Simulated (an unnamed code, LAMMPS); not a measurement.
# Amorphous 64SiO2-25Y2O3-11Al2O3 (mol %) (164 atoms): geometry optimisation, part 2 of 3

Wanted: the relaxed structure of amorphous 64SiO2-25Y2O3-11Al2O3 (mol %) (164 atoms) and its electronic structure.

unnamed code; Kohn-Sham DFT, PBE, PAW (set soft_2), plane waves.

The cell: 28 Si, 22 Y, 10 Al and 104 O. The quench rate of 300 K/ps far exceeds what a furnace or splat quench reaches. The starting topology of bonds comes from the classical model. The Brillouin zone is sampled at Γ only, in a cell whose shortest periodic width is 13 Å.

So far. Step 3 (Single point at the start): Neighbours are counted within 2.12 Å (O-Si), 3.12 Å (O-Y), 2.27 Å (O-Al).

### Step 4. Cell and atoms relaxed

The cell is relaxed with the atoms, since the starting lattice needn't suit this functional.

Contents of input.yaml:

```yaml
crystal:
  lattice:
    - [13.2503, 0.0, 0.0]
    - [0.0, 13.2503, 0.0]
    - [0.0, 0.0, 13.2503]
  atoms:
    [... the 164 atom lines of step 3 ...]
kpoints:
  mp_grid: { grid: [1, 1, 1] }
hamiltonian:
  xc: pbe
scf:
  occupations: { method: fermi_dirac, width: 0.025 }
output:
  forces: true
relax:
  f_tol: 0.05
  max_steps: 177
  cell: {}
```

Started as:

```console
> dft run input.yaml --threads 4 --pin off --max-ram 8192MiB --backend cpu --events-out ev --progress --plain --runs-dir out
```

The log of the run:

```text
[...]
Crystal: 164 atoms, lattice volume = 2326.361 Å³
Basis set: ecut = 420 eV, 45553 PW (Γ), exchange–correlation on 180×180×180 points (8 copies of the dense FFT grid, shifted against one another)
Bands: 668, of which v1, the nominal top of the filled ones, is band 504 counted from 1 (503 counted from 0)
Symmetry: 1 space group operations
[...]
k-points: 1
[...]
SCF iter   1: F=—  HF=-167088.290370 eV  |F-HF|=—  |Δ(HF+E_count)|=         —  Δρ=2.51e-3  dr2=1.78e-1  ethr=1.77e-3  ⟨swp⟩=6.0  Hψ=2756  notcnv=0  defer=36
[...]
SCF iter  10: F=-167088.293878 eV  HF=-167088.293878 eV  |F-HF|=3.03e-9  |Δ(HF+E_count)|=   1.64e-7  Δρ=1.90e-6  dr2=7.98e-8  ethr=9.92e-12  ⟨swp⟩=4.0  Hψ=1993  notcnv=0
SCF 1 converged in 10 iterations: F = -167088.293878 eV  dr2 = 7.98e-8
[...]
relax step   1: F+E_penalty+E_count = -167088.29387801 eV  Δ(F+E_penalty+E_count) = +0.000e0 eV  max|allowed force component| = 2.566e0 eV/Å  Δτ_max = 0.0000 Å  P = +0.378 GPa  Ω = 2326.361 Å³  (10 SCF iters, dr2 threshold 1.00e-7 eV, accepted)
[... from here on, the SCF cycles and remarks between the steps are left out ...]
relax step   2: F+E_penalty+E_count = -167092.27209863 eV  Δ(F+E_penalty+E_count) = -3.978e0 eV  max|allowed force component| = 1.567e0 eV/Å  Δτ_max = 0.1948 Å  P = +2.338 GPa  Ω = 2268.622 Å³  energy of the carried Pulay correction = +1.857e-1 eV  (8 SCF iters, dr2 threshold 1.64e-5 eV, accepted)
relax step   3: F+E_penalty+E_count = -167093.39593967 eV  Δ(F+E_penalty+E_count) = -1.124e0 eV  max|allowed force component| = 8.592e-1 eV/Å  Δτ_max = 0.0900 Å  P = +0.863 GPa  Ω = 2286.564 Å³  energy of the carried Pulay correction = +1.275e-1 eV  (8 SCF iters, dr2 threshold 1.64e-5 eV, accepted)
relax step   4: F+E_penalty+E_count = -167094.27704105 eV  Δ(F+E_penalty+E_count) = -8.811e-1 eV  max|allowed force component| = 3.377e-1 eV/Å  Δτ_max = 0.2000 Å  P = +0.042 GPa  Ω = 2290.743 Å³  energy of the carried Pulay correction = +1.140e-1 eV  (8 SCF iters, dr2 threshold 1.64e-5 eV, accepted)
relax step   5: F+E_penalty+E_count = -167094.52764085 eV  Δ(F+E_penalty+E_count) = -2.506e-1 eV  max|allowed force component| = 2.960e-1 eV/Å  Δτ_max = 0.2000 Å  P = -0.062 GPa  Ω = 2289.559 Å³  energy of the carried Pulay correction = +1.178e-1 eV  (8 SCF iters, dr2 threshold 7.13e-6 eV, accepted)
relax step   6: F+E_penalty+E_count = -167094.60212046 eV  Δ(F+E_penalty+E_count) = -7.448e-2 eV  max|allowed force component| = 3.738e-1 eV/Å  Δτ_max = 0.1160 Å  P = -0.087 GPa  Ω = 2287.131 Å³  energy of the carried Pulay correction = +1.257e-1 eV  (7 SCF iters, dr2 threshold 5.47e-6 eV, accepted)
relax step   7: F+E_penalty+E_count = -167094.68434701 eV  Δ(F+E_penalty+E_count) = -8.223e-2 eV  max|allowed force component| = 1.567e-1 eV/Å  Δτ_max = 0.2000 Å  P = +0.012 GPa  Ω = 2285.618 Å³  energy of the carried Pulay correction = +1.306e-1 eV  (8 SCF iters, dr2 threshold 8.73e-6 eV, accepted)
relax step   8: F+E_penalty+E_count = -167094.70703890 eV  Δ(F+E_penalty+E_count) = -2.269e-2 eV  max|allowed force component| = 1.400e-1 eV/Å  Δτ_max = 0.0441 Å  P = -0.003 GPa  Ω = 2285.446 Å³  energy of the carried Pulay correction = +1.311e-1 eV  (8 SCF iters, dr2 threshold 1.53e-6 eV, accepted)
relax step   9: F+E_penalty+E_count = -167094.65287984 eV  Δ(F+E_penalty+E_count) = +5.416e-2 eV  max|allowed force component| = 2.087e-1 eV/Å  Δτ_max = 0.2000 Å  P = -0.171 GPa  Ω = 2293.341 Å³  energy of the carried Pulay correction = +1.056e-1 eV  (8 SCF iters, dr2 threshold 1.23e-6 eV, rejected (line search))
relax step  10: F+E_penalty+E_count = -167094.72861768 eV  Δ(F+E_penalty+E_count) = -2.158e-2 eV  max|allowed force component| = 1.138e-1 eV/Å  Δτ_max = 0.1000 Å  P = -0.001 GPa  Ω = 2286.155 Å³  energy of the carried Pulay correction = +1.288e-1 eV  (13 SCF iters, accepted)
relax step  11: F+E_penalty+E_count = -167094.73310901 eV  Δ(F+E_penalty+E_count) = -4.491e-3 eV  max|allowed force component| = 1.349e-1 eV/Å  Δτ_max = 0.1000 Å  P = -0.022 GPa  Ω = 2285.730 Å³  energy of the carried Pulay correction = +1.302e-1 eV  (8 SCF iters, dr2 threshold 8.09e-7 eV, accepted)
relax step  12: F+E_penalty+E_count = -167094.74192036 eV  Δ(F+E_penalty+E_count) = -8.811e-3 eV  max|allowed force component| = 4.333e-2 eV/Å  Δτ_max = 0.0372 Å  P = -0.004 GPa  Ω = 2285.881 Å³  energy of the carried Pulay correction = +1.297e-1 eV  (7 SCF iters, dr2 threshold 1.14e-6 eV, accepted)
relax step  13: F+E_penalty+E_count = -167094.72242473 eV  Δ(F+E_penalty+E_count) = +1.950e-2 eV  max|allowed force component| = 4.349e-2 eV/Å  Δτ_max = 0.0000 Å  P = -0.038 GPa  Ω = 2285.881 Å³  stress off target by 2.27e-1 GPa  SCF on the basis re-selected at this cell (its energy is not comparable with the rows above)  (7 SCF iters)
[...]
relax step  19: F+E_penalty+E_count = -167094.79635030 eV  Δ(F+E_penalty+E_count) = -1.908e-2 eV  max|allowed force component| = 2.198e-1 eV/Å  Δτ_max = 0.0893 Å  P = -0.030 GPa  Ω = 2280.389 Å³  energy of the carried Pulay correction = +1.818e-2 eV  (6 SCF iters, dr2 threshold 1.21e-5 eV, accepted)
relax step  20: F+E_penalty+E_count = -167094.81909849 eV  Δ(F+E_penalty+E_count) = -2.275e-2 eV  max|allowed force component| = 2.683e-1 eV/Å  Δτ_max = 0.2000 Å  P = -0.048 GPa  Ω = 2283.374 Å³  energy of the carried Pulay correction = +8.201e-3 eV  (8 SCF iters, dr2 threshold 3.02e-6 eV, accepted)
relax step  21: F+E_penalty+E_count = -167094.84686621 eV  Δ(F+E_penalty+E_count) = -2.777e-2 eV  max|allowed force component| = 5.308e-1 eV/Å  Δτ_max = 0.0645 Å  P = +0.022 GPa  Ω = 2281.020 Å³  energy of the carried Pulay correction = +1.609e-2 eV  (7 SCF iters, dr2 threshold 4.50e-6 eV, accepted)
relax step  22: F+E_penalty+E_count = -167094.81784526 eV  Δ(F+E_penalty+E_count) = +2.902e-2 eV  max|allowed force component| = 2.724e-1 eV/Å  Δτ_max = 0.2000 Å  P = -0.024 GPa  Ω = 2284.459 Å³  energy of the carried Pulay correction = +4.296e-3 eV  (7 SCF iters, dr2 threshold 1.64e-5 eV, rejected (line search))
relax step  23: F+E_penalty+E_count = -167094.86488155 eV  Δ(F+E_penalty+E_count) = -1.802e-2 eV  max|allowed force component| = 1.303e-1 eV/Å  Δτ_max = 0.0965 Å  P = +0.032 GPa  Ω = 2281.208 Å³  energy of the carried Pulay correction = +1.543e-2 eV  (13 SCF iters, accepted)
relax step  24: F+E_penalty+E_count = -167094.87476846 eV  Δ(F+E_penalty+E_count) = -9.887e-3 eV  max|allowed force component| = 6.168e-2 eV/Å  Δτ_max = 0.1000 Å  P = -0.005 GPa  Ω = 2282.390 Å³  energy of the carried Pulay correction = +1.153e-2 eV  (8 SCF iters, dr2 threshold 1.06e-6 eV, accepted)
relax step  25: F+E_penalty+E_count = -167094.85212300 eV  Δ(F+E_penalty+E_count) = +2.265e-2 eV  max|allowed force component| = 2.017e-1 eV/Å  Δτ_max = 0.1500 Å  P = -0.003 GPa  Ω = 2280.793 Å³  energy of the carried Pulay correction = +1.668e-2 eV  (9 SCF iters, dr2 threshold 2.38e-7 eV, rejected (line search))
relax step  26: F+E_penalty+E_count = -167094.88185804 eV  Δ(F+E_penalty+E_count) = -7.090e-3 eV  max|allowed force component| = 5.904e-2 eV/Å  Δτ_max = 0.0488 Å  P = +0.006 GPa  Ω = 2282.054 Å³  energy of the carried Pulay correction = +1.254e-2 eV  (13 SCF iters, accepted)
relax step  27: F+E_penalty+E_count = -167094.88431832 eV  Δ(F+E_penalty+E_count) = -2.460e-3 eV  max|allowed force component| = 2.015e-2 eV/Å  Δτ_max = 0.0372 Å  P = +0.005 GPa  Ω = 2282.301 Å³  energy of the carried Pulay correction = +1.174e-2 eV  (8 SCF iters, dr2 threshold 2.18e-7 eV, accepted)
relax step  28: F+E_penalty+E_count = -167094.87722724 eV  Δ(F+E_penalty+E_count) = +7.091e-3 eV  max|allowed force component| = 2.024e-2 eV/Å  Δτ_max = 0.0000 Å  P = +0.001 GPa  Ω = 2282.301 Å³  stress off target by 6.89e-2 GPa  SCF on the basis re-selected at this cell (its energy is not comparable with the rows above)  (7 SCF iters)
relax step  29: F+E_penalty+E_count = -167094.87144568 eV  Δ(F+E_penalty+E_count) = +5.782e-3 eV  max|allowed force component| = 9.674e-2 eV/Å  Δτ_max = 0.0779 Å  P = -0.010 GPa  Ω = 2282.879 Å³  energy of the carried Pulay correction = -2.088e-3 eV  (11 SCF iters, dr2 threshold 1.19e-8 eV, rejected (line search))
relax step  30: F+E_penalty+E_count = -167094.87801400 eV  Δ(F+E_penalty+E_count) = -7.868e-4 eV  max|allowed force component| = 3.920e-2 eV/Å  Δτ_max = 0.0222 Å  P = -0.003 GPa  Ω = 2282.251 Å³  energy of the carried Pulay correction = +9.597e-5 eV  (11 SCF iters, accepted)
relax step  31: F+E_penalty+E_count = -167094.87778885 eV  Δ(F+E_penalty+E_count) = +2.252e-4 eV  max|allowed force component| = 3.923e-2 eV/Å  Δτ_max = 0.0000 Å  P = -0.003 GPa  Ω = 2282.251 Å³  stress off target by 1.31e-2 GPa  SCF on the basis re-selected at this cell (its energy is not comparable with the rows above)  (5 SCF iters)
[...]
SCF converged after 5 iterations
Free energy (F): -167094.877789 eV
[...]
Internal energy: -167094.877789 eV  (E = F + TS)
E sigma→0 (E₀):  -167094.877789 eV
Fermi energy:    7.063142 eV
[...]
--- Forces (eV/Å), atoms counted from 1 ---
  atom   1  Si    -0.00412616     0.00402773     0.00779931
  atom   2  Si    -0.00794799    -0.00619604    -0.00093904
  atom   3  Si     0.00259646    -0.00437202     0.00064634
  atom   4  Si    -0.00563963    -0.00118514    -0.00651695
  atom   5  Si     0.00013484     0.01292109    -0.01032207
  atom   6  Si    -0.00223244     0.01543926    -0.01175660
  atom   7  Si     0.00416338    -0.00328611     0.00462444
  atom   8  Si    -0.01374692    -0.00284047    -0.00525607
  atom   9  Si    -0.00188474    -0.00051016     0.00883069
  atom  10  Si     0.00143473    -0.01176591    -0.00123027
  atom  11  Si    -0.00337235    -0.00215993    -0.00120288
  atom  12  Si     0.00597141    -0.00110469     0.00183126
  atom  13  Si     0.00702675    -0.00292030     0.00437392
  atom  14  Si     0.00819903     0.00613534     0.00410848
[...]
atom 163  O     -0.00060023     0.00061951     0.00591102
  atom 164  O      0.00138522    -0.00033064     0.00024505
  max |Σ_I F_I| component: 7.06e-5 eV/Å
--- Stress (GPa, compression-positive) ---
       -0.008759       0.003820       0.004160
        0.003821      -0.007412      -0.002838
        0.004157      -0.002841       0.008277
  P = ⅓ Tr σ = -0.0026 GPa (-0.026 kbar)
--- Relaxed structure (28 steps of the walk, 23 accepted, 3 SCFs on fresh bases) ---
  F+E_penalty+E_count = -167094.87778885 eV   max|allowed force component| = 3.923e-2 eV/Å   (the final SCF, on the basis selected at the relaxed cell)
  cell:  # Å, volume = 2282.2507 Å³
    - [13.227093, -0.095898, 0.327119]
    - [-0.095898, 12.875351, -0.316277]
    - [0.327119, -0.316277, 13.417549]
  atoms:
    - { symbol: Si, position: [0.311254, 0.815225, 0.599391] }
    - { symbol: Si, position: [0.760184, 0.00578166, 0.312129] }
    - { symbol: Si, position: [0.116366, 0.844227, 0.096282] }
    - { symbol: Si, position: [0.954958, 0.758130, 0.712182] }
[...]
- { symbol: O, position: [0.524997, 0.286872, 0.042188] }
```

Elapsed: 23 min, on 4 threads of Arm Neoverse V2, shared host; peak memory 3.9 GiB; 90 min of CPU time.

Step by step (22 of 31):

```
step  energy less that of the first step (eV)  largest force component (eV/Å)  pressure (GPa)  volume (Å³)
   1                                   0.0000                          2.5661            0.38      2326.36
   2                                  -3.9782                          1.5670            2.34      2268.62
   4                                  -5.9832                          0.3377            0.04      2290.74
   5                                  -6.2338                          0.2960           -0.06      2289.56
   7                                  -6.3905                          0.1567            0.01      2285.62
   8                                  -6.4132                          0.1400            0.00      2285.45
  10                                  -6.4347                          0.1138            0.00      2286.15
  11                                  -6.4392                          0.1349           -0.02      2285.73
  12                                  -6.4480                          0.0433            0.00      2285.88
  14                                  -6.4225                          0.2705           -0.02      2284.90
  15                                  -6.4499                          0.0953            0.03      2283.58
  17                                  -6.4719                          0.2312            0.00      2281.18
  18                                  -6.4834                          0.4402           -0.09      2279.26
  20                                  -6.5252                          0.2683           -0.05      2283.37
  21                                  -6.5530                          0.5308            0.02      2281.02
  22                                  -6.5240                          0.2724           -0.02      2284.46
  24                                  -6.5809                          0.0617            0.00      2282.39
  25                                  -6.5582                          0.2017            0.00      2280.79
  27                                  -6.5904                          0.0202            0.00      2282.30
 28*                                  -6.5833                          0.0202            0.00      2282.30
  30                                  -6.5841                          0.0392            0.00      2282.25
 31*                                  -6.5839                          0.0392            0.00      2282.25
```

Relaxation steps marked * repeat the geometry before them on a plane-wave basis chosen anew for their cell, so energy and pressure can jump there. Other such steps can lie between the rows shown. Relaxation steps 9, 14, 22, 25, 29 were tried and not accepted.

```
     cell as run  before   after  change
           a (Å)  13.250  13.231  -0.1 %
           b (Å)  13.250  12.880  -2.8 %
           c (Å)  13.250  13.425  +1.3 %
           α (°)   90.00   92.77  +3.1 %
           β (°)   90.00   87.18  -3.1 %
           γ (°)   90.00   90.88  +1.0 %
volume (Å³/atom)   14.19   13.92  -1.9 %
```

The atoms that moved most (Å, as changes of fractional coordinates times the final cell):

```
atom      dx      dy      dz  length
O119  -0.103   0.235   0.640   0.690
O164  -0.598   0.128  -0.141   0.628
O116  -0.019   0.105   0.616   0.625
 Y39  -0.194   0.151  -0.546   0.599
O134  -0.467   0.214   0.194   0.549
 Y50  -0.157  -0.488  -0.154   0.535
 O65  -0.078   0.504   0.077   0.516
O158   0.450  -0.070   0.236   0.513
```

The relaxation changed the energy by -40.1 meV/atom, and atoms moved by 0.27 Å r.m.s., 0.69 Å at most.

### Step 5. Structure statistics after relaxation

Bonds before and after, by the cutoffs listed below:

```
pair  bonds before  bonds after  mean before (Å)  mean after (Å)  spread before (Å)  spread after (Å)
O-Si           112          112            1.630           1.644              0.039             0.031
 O-Y           127          132            2.370           2.358              0.185             0.201
O-Al            40           40            1.766           1.776              0.051             0.037
```

Density 3.40 g/cm³, 13.92 Å³ an atom.

Pair distribution functions g(r), in bins of 0.2 Å:

```
r (Å)  total   O-O   O-Si   O-Y  O-Al  Si-Si  Si-Y
 1.50   0.33  0.00   1.51  0.00  0.00   0.00  0.00
 1.70   3.18  0.00  11.47  0.00  9.00   0.00  0.00
 1.90   0.16  0.00   0.00  0.00  2.06   0.00  0.00
 2.10   0.42  0.00   0.00  2.45  0.00   0.00  0.00
 2.30   0.75  0.00   0.00  4.39  0.00   0.00  0.00
 2.50   0.65  0.83   0.00  1.89  0.00   0.00  0.00
 2.70   1.61  3.69   0.04  0.60  0.13   0.00  0.00
 2.90   0.85  1.60   0.04  0.29  0.10   1.64  0.51
 3.10   0.94  1.27   0.42  0.29  0.27   3.42  1.06
 3.30   0.91  1.00   0.66  0.36  1.21   1.31  1.86
 3.50   1.02  0.85   1.10  0.40  1.35   0.00  3.81
 3.70   0.88  0.54   1.12  0.84  0.70   0.34  2.35
 3.90   1.03  0.71   1.52  1.12  1.39   0.60  1.18
 4.10   1.12  0.73   1.95  1.28  1.34   0.68  0.27
 4.30   1.08  0.67   1.64  1.19  1.98   1.26  0.32
 4.50   0.96  0.80   0.91  1.25  1.38   0.58  1.08
 4.70   1.08  1.15   0.77  1.48  0.95   1.56  0.81
 4.90   1.08  1.29   0.63  1.39  0.69   0.96  0.80
 5.10   1.04  1.30   0.82  1.06  0.47   1.43  0.85
 5.30   1.00  1.25   0.85  0.67  0.84   1.08  0.68
 5.50   0.90  1.04   0.78  0.73  0.87   1.22  0.83
 5.70   1.01  1.01   1.15  0.87  1.02   1.21  0.86
 5.90   0.97  0.92   0.95  0.90  1.28   0.47  1.48
 6.10   1.00  0.94   1.21  0.79  0.92   0.81  1.42
 6.30   0.94  0.83   1.13  0.94  0.97   0.82  1.15
```

Bonds by pair of elements; cutoffs follow the first minimum of g(r), held within bounds set by covalent radii, and pairs that aren't listed don't count as bonded:

```
pair A-B  cutoff (Å)  bonds  mean length (Å)  spread (Å)  shortest (Å)  B about A  A about B
    O-Si        2.08    112             1.64       0.031          1.58       1.08          4
     O-Y           3    132             2.36       0.201          2.06       1.27          6
    O-Al        2.27     40             1.78       0.037          1.72      0.385          4
```

How many atoms have how many bonded neighbours:

```
element  mean   2   3   4  5   6  7
     Al     4   0   0  10  0   0  0
      O  2.73  34  64   6  0   0  0
     Si     4   0   0  28  0   0  0
      Y     6   0   0   0  5  12  5
```

Bond angles, per cent of each kind in bins of 5°:

```
angle (°)  O-Y-O  O-Si-O  Si-O-Y  O-Al-O  Y-O-Y
    50–55    0.3     0.0     0.0     0.0    0.0
    55–60    1.2     0.0     0.0     0.0    0.0
    60–65    3.6     0.0     0.0     0.0    0.0
    65–70    3.6     0.0     0.0     0.0    0.0
    70–75    8.4     0.0     0.0     0.0    0.0
    75–80    9.0     0.0     0.0     0.0    0.0
    80–85    9.8     0.0     1.9     0.0    5.2
    85–90    9.0     0.0     2.8     0.0    3.5
    90–95    6.9     0.6     4.7     8.3    6.9
   95–100    4.8     6.6     9.3    13.3   15.5
  100–105    4.8    11.9     9.3    23.3   17.2
  105–110    5.4    37.5     2.8     8.3   12.1
  110–115    3.0    27.4     5.6    23.3    8.6
  115–120    2.7    12.5    12.1    10.0   12.1
  120–125    3.6     3.6    12.1     3.3    3.5
  125–130    2.7     0.0    10.3     1.7    6.9
  130–135    3.3     0.0     7.5     8.3    0.0
  135–140    2.1     0.0     6.5     0.0    5.2
  140–145    3.0     0.0     4.7     0.0    1.7
  145–150    3.0     0.0     4.7     0.0    0.0
  150–155    3.0     0.0     0.0     0.0    0.0
  155–160    2.1     0.0     2.8     0.0    0.0
  160–165    0.6     0.0     0.9     0.0    1.7
  165–170    3.9     0.0     0.9     0.0    0.0
  170–175    0.3     0.0     0.9     0.0    0.0
  175–180    0.3     0.0     0.0     0.0    0.0
```

Bond angles (no mean is given where the spread exceeds 20°):

```
 angle  count  mean (°)  spread (°)
 O-Y-O    335         -           -
O-Si-O    168       109         5.7
Si-O-Y    107       120        19.5
O-Al-O     60       109          11
 Y-O-Y     58       109        15.7
```

Oxygen atoms by the number of network formers (Si, P, Ge, B, Al, As, Ga) bound to them:

```
network formers bound to O  O atoms  per cent
                         0        4       3.8
                         1       48      46.2
                         2       52        50
```

Network units: each former by its oxygen neighbours and how many of them bridge to another former:

```
former  O neighbours  bridging O  atoms
    Si             4           0      1
    Si             4           1      2
    Si             4           2      7
    Si             4           3     14
    Si             4           4      4
    Al             4           2      3
    Al             4           3      4
    Al             4           4      3
```

Bond length by coordination (bonds to H left out):

```
element  coordination  atoms  mean bond length (Å)
      O             2     34                  1.74
      O             3     64                  2.05
      O             4      6                  2.29
      Y             5      5                  2.27
      Y             6     12                  2.36
      Y             7      5                  2.42
```

First main peaks of g(r), for some of the pairs, lie near 2.7 Å (O-O), 1.6 Å (O-Si), 2.3 Å (O-Y), 1.8 Å (O-Al), 3.0 Å (Si-Si) and 3.5 Å (Si-Y). Counting bonds as in the table, all Al atoms have 4, 62 % of O atoms have 3, all Si atoms have 4 and 55 % of Y atoms have 6 bonded neighbours. 50 % of the oxygens bridge two formers and 46 % are non-bridging; 4 % join none. The commonest Si unit has 4 oxygens, 3 of them shared with other formers (14 of 28 atoms).

[end of part 2 of 3]

[Long decimals in the printed logs are rounded to 6 places.]

[Logs are printed without paths, hosts, clocks, repeated set-up lines and the standing remarks that a program may print on its own settings, such as how far it seeks lower states.]

[Hosts, paths, dates, database ids (printed as entryN), source tags and the programs' standing remarks are cut or masked in the printed files.]

[A walk said to have stopped at its limit may instead have ended on an SCF cycle that didn't converge.]
